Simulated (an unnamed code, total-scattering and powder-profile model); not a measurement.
# Cell from a noisy scan: Ca3CdO

Simulated profile: kinematic lines, pseudo-Voigt shape with a Gaussian part from the instrument and a Lorentzian part 0.9λ/(D cos θ) + 4ε tan θ from the sample; no absorption or asymmetry.

Set-up: Co Kα1+Kα2 X-rays, λ = 1.789 Å (Kα1); 5° to 80° in steps of 0.02°; instrument width H² = U tan²θ + V tan θ + W with U = 0.0239, V = -0.00304, W = 0.00371 deg²; strongest peak 30000 counts, Poisson noise, background 1 % of it at low angle. The phase is pure Ca3CdO. A made-up structure: cell and coordinates come from a PBE relaxation of a made-up starting structure. Peaks picked from the smoothed scan:

```
2θ (°)  height  FWHM (°)
21.034    23.0     0.093
29.910    46.2     0.117
36.845   100.0     0.134
42.803    57.6     0.152
48.153     7.2     0.170
53.087    11.9     0.188
62.130    24.8     0.145
62.271    13.1     0.042
66.368     2.6     0.243
70.468     3.7     0.145
74.468    17.6     0.165
74.650     9.4     0.059
78.395     6.0     0.163
```

Picked widths are read at half the prominence, so those of peaks with close neighbours or at the end of the range are artefacts. Some picked peaks are Kα2 partners.

Q: What cell do the peaks give, and how far can it be trusted?

On cubic axes (1/d² = (h² + k² + l²)/a²) the peaks free of neighbours at other d are 21.034° = 100, 29.910° = 110, 36.845° = 111, 42.803° = 200, 48.153° = 210, 53.087° = 211, 62.130° = 220, 66.368° = 221+300, 70.468° = 310, 74.468° = 311, 78.395° = 222. Least squares on the picked positions gives a = 4.9029 Å, r.m.s. 0.0038° in 2θ. The other picked peaks are weak, overlap or lie at the end of the range, and are left out of the fit. Where Kα1 and Kα2 aren't resolved the maximum lies above the Kα1 position, which biases the cell low.

The simulation used a = 4.9031 Å in Pm-3m, with microstrain 0.0002; 11 lines above 0.2 % of the strongest lie in the range and 13 maxima were picked. The fitted edges miss the true ones by up to 0.0001 Å.

In the true structure no condition holds for general hkl: the lattice is primitive. The space group sets no further condition on zones or rows. Absences alone leave P23, Pm-3, P432, P-43m and Pm-3m; intensities must choose among them.

Measured cost: 4.1 s on 4 threads of AMD EPYC 9R14 (Zen 4), shared host (unnamed code, cell relaxation, PBE, Ca3CdO, 5 atoms, k-mesh 6×6×6, cutoff 420 eV).

[Logs are printed without paths, hosts, clocks, repeated set-up lines and the standing remarks that a program may print on its own settings, such as how far it seeks lower states.]

[A formula made up here can match a known compound.]
